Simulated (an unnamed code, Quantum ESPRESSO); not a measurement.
# Thickness dependence of honeycomb InP, part 2 of 8

Aim: screening, gap and ionisation potential of honeycomb InP against the number of layers.

Quantum ESPRESSO 7.5; plane-wave DFT, LDA, GBRV ultrasoft pseudopotentials; geometry by the unnamed code with PAW datasets.

So far: Set-up; Geometry from the unnamed code, 1 layer.

### 3. Ground state, 1 layer: no field

The zero-field run is the reference. tefield and dipfield are on already, so that all runs share k-points and boundary.

Level of this step: plane-wave DFT, LDA, GBRV ultrasoft pseudopotentials (Quantum ESPRESSO 7.5).

The input, n1.f0.in:

```
&control
  prefix = 'n1.f0'
  outdir = './out'
  pseudo_dir = './pseudo'
  calculation = 'scf'
  tprnfor = .true.
  tefield = .true.
  dipfield = .true.
/
&system
  ibrav = 0
  nat = 2
  ntyp = 2
  ecutwfc = 40
  ecutrho = 200
  occupations = 'smearing'
  smearing = 'fd'
  degauss = 0.004
  edir = 3
  emaxpos = 0.97
  eopreg = 0.04
  eamp = 0.0
  nbnd = 13
/
&electrons
  conv_thr = 1e-09
  mixing_beta = 0.4
  electron_maxstep = 120
  mixing_mode = 'plain'
/
ATOMIC_SPECIES
  P   30.9738  p_lda_v1.5.uspp.F.UPF
  In  114.8180  in_lda_v1.4.uspp.F.UPF
CELL_PARAMETERS angstrom
  4.22032264480361 0.00000000000000 -0.00000000000000
  -2.11016132240180 3.65490662256666 -0.00000000000000
  -0.00000000000000 -0.00000000000000 17.50000000000000
ATOMIC_POSITIONS crystal
  P   0.666666666667 0.333333333333 0.485775125827
  In  0.333333333333 0.666666666667 0.514224874173
K_POINTS automatic
  6 6 1 0 0 0
```

Started as:

```
> OMP_NUM_THREADS=1 mpirun -n 2 pw.x -nk 2 -in n1.f0.in > n1.f0.out
```

Output:

```text
Program PWSCF v.7.5 starts
[citation notice left out]

     Parallel version (MPI & OpenMP), running on       2 processor cores
     Number of MPI processes:                 2
     Threads/MPI process:                     1

     MPI processes distributed on     1 nodes
[...]
Current dimensions of program PWSCF are:
     Max number of different atomic species (ntypx) = 10
     Max number of k-points (npk) =  40000
     Max angular momentum in pseudopotentials (lmaxx) =  4
     Presently no symmetry can be used with electric field

     K-points division:     npool     =       2
     Subspace diagonalization in iterative solution of the eigenvalue problem:
     a serial algorithm will be used

     G-vector sticks info
     --------------------
     sticks:   dense  smooth     PW     G-vecs:    dense   smooth      PW
     Sum         871     703    223                86843    62119   11025

     Using Slab Decomposition

     bravais-lattice index     =            0
     lattice parameter (alat)  =       7.9753  a.u.
     unit-cell volume          =    1821.6150 (a.u.)^3
     number of atoms/cell      =            2
     number of atomic types    =            2
     number of electrons       =        18.00
     number of Kohn-Sham states=           13
     kinetic-energy cutoff     =      40.0000  Ry
     charge density cutoff     =     200.0000  Ry
     scf convergence threshold =      1.0E-09
     mixing beta               =       0.4000
     number of iterations used =            8  plain     mixing
     Exchange-correlation=  SLA  PZ   NOGX NOGC
                           (   1   1   0   0   0   0   0)

     celldm(1)=   7.975254  celldm(2)=   0.000000  celldm(3)=   0.000000
     celldm(4)=   0.000000  celldm(5)=   0.000000  celldm(6)=   0.000000

     crystal axes: (cart. coord. in units of alat)
               a(1) = (   1.000000   0.000000  -0.000000 )
               a(2) = (  -0.500000   0.866025  -0.000000 )
               a(3) = (  -0.000000  -0.000000   4.146602 )

     reciprocal axes: (cart. coord. in units 2 pi/alat)
               b(1) = (  1.000000  0.577350  0.000000 )
               b(2) = (  0.000000  1.154701  0.000000 )
               b(3) = (  0.000000  0.000000  0.241161 )

     PseudoPot. # 1 for P  read from file:
     ./pseudo/p_lda_v1.5.uspp.F.UPF
     Pseudo is Ultrasoft + core correction, Zval =  5.0
     Generated by new atomic code, or converted to UPF format
     Using radial grid of  903 points,  6 beta functions with:
                l(1) =   0
                l(2) =   0
                l(3) =   1
                l(4) =   1
                l(5) =   2
                l(6) =   2
     Q(r) pseudized with  8 coefficients,  rinner =    1.300   1.300   1.300
                                                       1.300   1.300

     PseudoPot. # 2 for In read from file:
     ./pseudo/in_lda_v1.4.uspp.F.UPF
     Pseudo is Ultrasoft + core correction, Zval = 13.0
     Generated by new atomic code, or converted to UPF format
     Using radial grid of  889 points,  6 beta functions with:
                l(1) =   0
                l(2) =   0
                l(3) =   1
                l(4) =   1
                l(5) =   2
                l(6) =   2
     Q(r) pseudized with  6 coefficients,  rinner =    1.400   1.400   1.400
                                                       1.400   1.400

     atomic species   valence    mass     pseudopotential
     P                 5.00    30.97380     P ( 1.00)
     In               13.00   114.81800     In( 1.00)

     No symmetry found

   Cartesian axes

     site n.     atom                  positions (alat units)
         1        P      tau(   1) = (   0.5000000   0.2886751   2.0143163  )
         2        In     tau(   2) = (  -0.0000000   0.5773503   2.1322861  )

     number of k points=    20  Fermi-Dirac smearing, width (Ry)=  0.0040
                       cart. coord. in units 2pi/alat
        k(    1) = (   0.0000000   0.0000000   0.0000000), wk =   0.0555556
        k(    2) = (   0.0000000   0.1924501   0.0000000), wk =   0.1111111
        k(    3) = (   0.0000000   0.3849002   0.0000000), wk =   0.1111111
        k(    4) = (   0.0000000  -0.5773503   0.0000000), wk =   0.0555556
        k(    5) = (   0.1666667   0.0962250   0.0000000), wk =   0.1111111
        k(    6) = (   0.1666667   0.2886751   0.0000000), wk =   0.1111111
        k(    7) = (   0.1666667   0.4811252   0.0000000), wk =   0.1111111
        k(    8) = (   0.1666667  -0.4811252   0.0000000), wk =   0.1111111
        k(    9) = (   0.1666667  -0.2886751   0.0000000), wk =   0.1111111
        k(   10) = (   0.1666667  -0.0962250   0.0000000), wk =   0.1111111
[...]
k(   20) = (  -0.5000000  -0.8660254   0.0000000), wk =   0.0555556

     Dense  grid:    86843 G-vectors     FFT dimensions: (  36,  36, 150)

     Smooth grid:    62119 G-vectors     FFT dimensions: (  36,  36, 135)

     Initial potential from superposition of free atoms

     starting charge      16.4999, renormalised to      18.0000

     negative rho (up, down):  3.805E-04 0.000E+00

     Adding external electric field

     Computed dipole along edir(3) :
        Dipole                0.4276 Ry au,          1.0867 Debye
        Dipole field          0.0029 Ry au,

        Potential amp.       -0.1873 Ry
        Total length         31.7474 bohr

     Starting wfcs are   13 randomized atomic wfcs

     Self-consistent Calculation

     iteration #  1     ecut=    40.00 Ry     beta= 0.40
     Davidson diagonalization with overlap
     ethr =  1.00E-02,  avg # of iterations =  8.8

     negative rho (up, down):  1.958E-04 0.000E+00

     Adding external electric field

     Computed dipole along edir(3) :
        Dipole                0.2726 Ry au,          0.6928 Debye
        Dipole field          0.0019 Ry au,

        Potential amp.       -0.1194 Ry
        Total length         31.7474 bohr

     total energy              =    -147.95785784 Ry
     estimated scf accuracy    <       2.59841060 Ry

     iteration #  2     ecut=    40.00 Ry     beta= 0.40
[...]
negative rho (up, down):  1.784E-04 0.000E+00

[...]
Dipole                0.0033 Ry au,          0.0083 Debye
[...]
total energy              =    -148.60596365 Ry
     estimated scf accuracy    <       0.06042514 Ry

     iteration #  3     ecut=    40.00 Ry     beta= 0.40
[...]
negative rho (up, down):  2.060E-04 0.000E+00

[...]
Dipole                0.1741 Ry au,          0.4424 Debye
[...]
total energy              =    -148.61456944 Ry
     estimated scf accuracy    <       0.02242119 Ry

     iteration #  4     ecut=    40.00 Ry     beta= 0.40
[...]
negative rho (up, down):  2.189E-04 0.000E+00

[...]
Dipole                0.1472 Ry au,          0.3742 Debye
[...]
total energy              =    -148.61657223 Ry
     estimated scf accuracy    <       0.00428344 Ry

     iteration #  5     ecut=    40.00 Ry     beta= 0.40
[...]
negative rho (up, down):  2.449E-04 0.000E+00

[...]
Dipole                0.1397 Ry au,          0.3550 Debye
[...]
total energy              =    -148.61687636 Ry
     estimated scf accuracy    <       0.00026369 Ry

     iteration #  6     ecut=    40.00 Ry     beta= 0.40
[...]
negative rho (up, down):  2.338E-04 0.000E+00

[...]
Dipole                0.1444 Ry au,          0.3670 Debye
[...]
total energy              =    -148.61694570 Ry
     estimated scf accuracy    <       0.00001756 Ry

     iteration #  7     ecut=    40.00 Ry     beta= 0.40
[...]
negative rho (up, down):  2.301E-04 0.000E+00

[...]
Dipole                0.1443 Ry au,          0.3668 Debye
[...]
total energy              =    -148.61695266 Ry
     estimated scf accuracy    <       0.00000174 Ry

     iteration #  8     ecut=    40.00 Ry     beta= 0.40
[...]
negative rho (up, down):  2.280E-04 0.000E+00

[...]
Dipole                0.1435 Ry au,          0.3649 Debye
[...]
total energy              =    -148.61695283 Ry
     estimated scf accuracy    <       0.00000026 Ry

     iteration #  9     ecut=    40.00 Ry     beta= 0.40
[...]
negative rho (up, down):  2.275E-04 0.000E+00

[...]
Dipole                0.1438 Ry au,          0.3655 Debye
[...]
total energy              =    -148.61695293 Ry
     estimated scf accuracy    <       0.00000011 Ry

     iteration # 10     ecut=    40.00 Ry     beta= 0.40
[...]
negative rho (up, down):  2.275E-04 0.000E+00

[...]
Dipole                0.1439 Ry au,          0.3658 Debye
[...]
total energy              =    -148.61695294 Ry
     estimated scf accuracy    <       0.00000001 Ry

     iteration # 11     ecut=    40.00 Ry     beta= 0.40
[...]
negative rho (up, down):  2.276E-04 0.000E+00

[...]
Dipole                0.1439 Ry au,          0.3657 Debye
[...]
total energy              =    -148.61695294 Ry
     estimated scf accuracy    <          1.4E-09 Ry

     iteration # 12     ecut=    40.00 Ry     beta= 0.40
[...]
negative rho (up, down):  2.279E-04 0.000E+00

[...]
Dipole                0.1438 Ry au,          0.3656 Debye
[...]
End of self-consistent calculation

          k = 0.0000 0.0000 0.0000 (  7687 PWs)   bands (ev):

   -17.2517 -17.1396 -17.1396 -17.0299 -17.0299 -13.3101  -5.2267  -3.4316
    -3.4316  -2.3546   0.3643   1.9319   2.1281

          k = 0.0000 0.1925 0.0000 (  7744 PWs)   bands (ev):

   -17.2485 -17.1403 -17.1251 -17.0355 -17.0265 -13.0773  -5.6873  -4.5455
    -3.8440  -1.0985   0.4625   1.5043   2.1316

          k = 0.0000 0.3849 0.0000 (  7796 PWs)   bands (ev):

   -17.2586 -17.1271 -17.1014 -17.0452 -17.0136 -12.4644  -7.5320  -4.4799
    -4.0668  -1.0087  -0.1110   2.1804   3.0796

          k = 0.0000-0.5774 0.0000 (  7782 PWs)   bands (ev):

   -17.2689 -17.1170 -17.0932 -17.0485 -17.0032 -12.0062  -8.4789  -4.7429
    -3.5798  -1.3272  -0.5718   2.9246   3.6171

          k = 0.1667 0.0962 0.0000 (  7744 PWs)   bands (ev):

   -17.2485 -17.1403 -17.1251 -17.0355 -17.0265 -13.0773  -5.6873  -4.5455
    -3.8440  -1.0985   0.4625   1.5043   2.1316

          k = 0.1667 0.2887 0.0000 (  7806 PWs)   bands (ev):

   -17.2490 -17.1379 -17.1054 -17.0421 -17.0196 -12.6464  -6.9602  -4.7159
    -4.2178  -0.5003   0.7411   1.3682   2.3551

[...]
the Fermi energy is    -2.7624 ev

!    total energy              =    -148.61695294 Ry
     estimated scf accuracy    <          8.4E-11 Ry
     smearing contrib. (-TS)   =      -0.00000221 Ry
     internal energy E=F+TS    =    -148.61695073 Ry

     The total energy is F=E-TS. E is the sum of the following terms:
     one-electron contribution =    -370.45277100 Ry
     hartree contribution      =     190.91875930 Ry
     xc contribution           =     -42.97921027 Ry
     ewald contribution        =      73.89612850 Ry
     electric field correction =       0.00014273 Ry

     convergence has been achieved in  12 iterations

     negative rho (up, down):  2.279E-04 0.000E+00

     Forces acting on atoms (cartesian axes, Ry/au):

     atom    1 type  1   force =    -0.00000004   -0.00000022    0.00645221
     atom    2 type  2   force =     0.00000004    0.00000022   -0.00645221

     Total force =     0.009125     Total SCF correction =     0.000038

[...]
=------------------------------------------------------------------------------=
   JOB DONE.
=------------------------------------------------------------------------------=
[key lines of the parts left out:]
Dipole field          0.0010 Ry au,
```

This step gave:

| Quantity | Value |
| --- | --- |
| free energy | -2022.0367 eV |
| Fermi energy | -2.762 eV |
| dipole along the normal | 0.07612 e·Å |
| valence top, on the run's zero | -3.210 eV |
| conduction bottom, on the run's zero | -2.355 eV |
| gap by band count | 0.8549 eV |

The run needed 12 iterations to bring the estimated error under 1e-09 Ry; the largest force on any atom, held or free, is 0.17 eV/Å.

### 4. Potential by pp.x, 1 layer

plot_num = 11 writes the bare and Hartree potential. It leaves out exchange and correlation, which fade slowly, so it flattens close to the surface.

The input, n1.f0.pot.in:

```
&inputpp
  prefix = 'n1.f0'
  outdir = './out'
  filplot = 'n1.f0.pot.dat'
  plot_num = 11
/
```

Started as:

```
> OMP_NUM_THREADS=1 mpirun -n 2 pp.x -in n1.f0.pot.in > n1.f0.pot.out
```

Output:

```text
[banner, memory and clock lines left out]
Program POST-PROC v.7.5 starts

          URL

     ./out/n1.f0.save/

     IMPORTANT: XC functional enforced from input :
     Exchange-correlation= PZ
                           (   1   1   0   0   0   0   0)
     Any further DFT definition will be discarded
     Please, verify this is what you really want

     negative rho (up, down):  2.279E-04 0.000E+00

     Adding external electric field

     Computed dipole along edir(3) :
        Dipole                0.1438 Ry au,          0.3656 Debye
        Dipole field          0.0010 Ry au,

        Potential amp.       -0.0630 Ry
        Total length         31.7474 bohr

     Calling punch_plot, plot_num =  11

     Adding external electric field

     Computed dipole along edir(3) :
        Dipole                0.1438 Ry au,          0.3656 Debye
        Dipole field          0.0010 Ry au,

        Potential amp.       -0.0630 Ry
        Total length         31.7474 bohr

     Writing data to file  n1.f0.pot.dat
     Message from routine chdens:
     namelist plot not found or invalid, exiting
```

Numbers from this step:

* slope of the potential above: 7.81e-5 eV/Å
* upper vacuum line continued to the top atoms, over the valence top: 4.953 eV
* slope of the potential below: -2.92e-5 eV/Å
* lower vacuum line continued to the bottom atoms, over the valence top: 5.846 eV
* vacuum level at the upper face over the valence top of the mesh: 4.953 eV
* vacuum level at the lower face over the valence top of the mesh: 5.846 eV

Electrostatic potential energy of an electron, with the sawtooth; zero at the highest filled level of the SCF mesh. The potential energy, planar mean by z:

| z (Å) | potential energy, planar mean (eV) |
| --- | --- |
| 0.0 | 5.62 |
| 0.5 | 5.85 |
| 1.0 | 5.85 |
| 1.5 | 5.85 |
| 2.0 | 5.85 |
| 2.5 | 5.85 |
| 3.0 | 5.85 |
| 3.5 | 5.85 |
| 4.0 | 5.85 |
| 4.5 | 5.85 |
| 5.0 | 5.84 |
| 5.5 | 5.84 |
| 6.0 | 5.81 |
| 6.5 | 5.70 |
| 7.0 | 5.26 |
| 7.5 | 3.51 |
| 8.0 | -2.89 |
| 8.5 | -13.5 |
| 9.0 | -12.5 |
| 9.5 | -4.49 |
| 10.0 | 2.23 |
| 10.5 | 4.26 |
| 11.0 | 4.76 |
| 11.5 | 4.90 |
| 12.0 | 4.94 |
| 12.5 | 4.95 |
| 13.0 | 4.95 |
| 13.5 | 4.95 |
| 14.0 | 4.95 |
| 14.5 | 4.95 |
| 15.0 | 4.95 |
| 15.5 | 4.95 |
| 16.0 | 4.95 |
| 16.5 | 4.95 |
| 17.0 | 5.01 |

### 5. SCF with pw.x, 1 layer: field 0.1 V/Å

eamp is the field in Hartree atomic units (1 a.u. = 51.42 V/Å). With dipfield on, it is the field in the vacuum beside an isolated sheet. The run starts from the density of the one before.

n1.f1.in, as its differences from the input of step 3:

```diff
@@ -1,3 +1,3 @@
 &control
-  prefix = 'n1.f0'
+  prefix = 'n1.f1'
   outdir = './out'
@@ -21,3 +21,3 @@
   eopreg = 0.04
-  eamp = 0.0
+  eamp = 0.00194469
   nbnd = 13
@@ -29,2 +29,3 @@
   mixing_mode = 'plain'
+  startingpot = 'file'
 /
```

Started as:

```
> cp -r out/n1.f0.save out/n1.f1.save
> OMP_NUM_THREADS=1 mpirun -n 2 pw.x -nk 2 -in n1.f1.in > n1.f1.out
```

Output:

```text
[banner, memory and clock lines left out]
Program PWSCF v.7.5 starts
[...]
number of electrons       =        18.00
     number of Kohn-Sham states=           13
     kinetic-energy cutoff     =      40.0000  Ry
     charge density cutoff     =     200.0000  Ry
[...]
number of k points=    20  Fermi-Dirac smearing, width (Ry)=  0.0040
[...]
Dense  grid:    86843 G-vectors     FFT dimensions: (  36,  36, 150)
[...]
The initial density is read from file :
[...]
negative rho (up, down):  2.279E-04 0.000E+00
[...]
Starting wfcs are   13 randomized atomic wfcs
[...]
negative rho (up, down):  2.283E-04 0.000E+00
[...]
estimated scf accuracy    <       0.00163866 Ry
[...]
negative rho (up, down):  2.277E-04 0.000E+00
[...]
estimated scf accuracy    <       0.00140635 Ry
[...]
negative rho (up, down):  2.281E-04 0.000E+00
[...]
estimated scf accuracy    <       0.00000475 Ry
[...]
negative rho (up, down):  2.283E-04 0.000E+00
[...]
estimated scf accuracy    <       0.00000100 Ry
[...]
negative rho (up, down):  2.284E-04 0.000E+00
[...]
estimated scf accuracy    <       0.00000002 Ry
[...]
negative rho (up, down):  2.284E-04 0.000E+00
[...]
estimated scf accuracy    <          3.5E-09 Ry
[...]
negative rho (up, down):  2.284E-04 0.000E+00
[...]
Computed dipole along edir(3) :
        Dipole                0.1954 Ry au,          0.4966 Debye
        Dipole field          0.0013 Ry au,
        E field amplitude [Ha a.u.]:  1.9447E-03
        Potential amp.        0.0379 Ry
        Total length         31.7474 bohr
[...]
the Fermi energy is    -2.7468 ev
!    total energy              =    -148.61761263 Ry
     estimated scf accuracy    <          5.9E-10 Ry
     smearing contrib. (-TS)   =      -0.00000227 Ry
     internal energy E=F+TS    =    -148.61761036 Ry
[...]
one-electron contribution =    -370.44747969 Ry
     hartree contribution      =     190.91401782 Ry
     xc contribution           =     -42.97978041 Ry
     ewald contribution        =      73.89612850 Ry
     electric field correction =      -0.00049658 Ry
     convergence has been achieved in   7 iterations
     negative rho (up, down):  2.284E-04 0.000E+00
[...]
Total force =     0.008301     Total SCF correction =     0.000147
[...]
```

Numbers from this step:

| Quantity | Value |
| --- | --- |
| free energy | -2022.0456 eV |
| Fermi energy | -2.747 eV |
| dipole along the normal | 0.1034 e·Å |
| valence top, on the run's zero | -3.192 eV |
| conduction bottom, on the run's zero | -2.341 eV |
| gap by band count | 0.8517 eV |

### 6. Potential by pp.x, 1 layer

The input, n1.f1.pot.in:

```
&inputpp
  prefix = 'n1.f1'
  outdir = './out'
  filplot = 'n1.f1.pot.dat'
  plot_num = 11
/
```

Started as:

```
> OMP_NUM_THREADS=1 mpirun -n 2 pp.x -in n1.f1.pot.in > n1.f1.pot.out
```

Read from the output:

```
slope of the potential above                                          : 0.1001 eV/Å
upper vacuum line continued to the top atoms, over the valence top    : 4.814 eV
slope of the potential below                                          : 0.09996 eV/Å
lower vacuum line continued to the bottom atoms, over the valence top : 5.977 eV
```

The slope in the vacuum is 0.100 eV/Å for an applied 0.10 V/Å, as it should be.

(Continued in part 3 of 8.)

[Logs are printed without paths, hosts, clocks, repeated set-up lines and the standing remarks that a program may print on its own settings, such as how far it seeks lower states.]

[Hosts, paths, dates, database ids (printed as entryN), source tags and the programs' standing remarks are cut or masked in the printed files.]

[Maps of the electrostatic potential energy from the unnamed code leave out the sawtooth potential of an applied field or a dipole correction, so their vacuum need not be flat; planar profiles and work functions include it.]
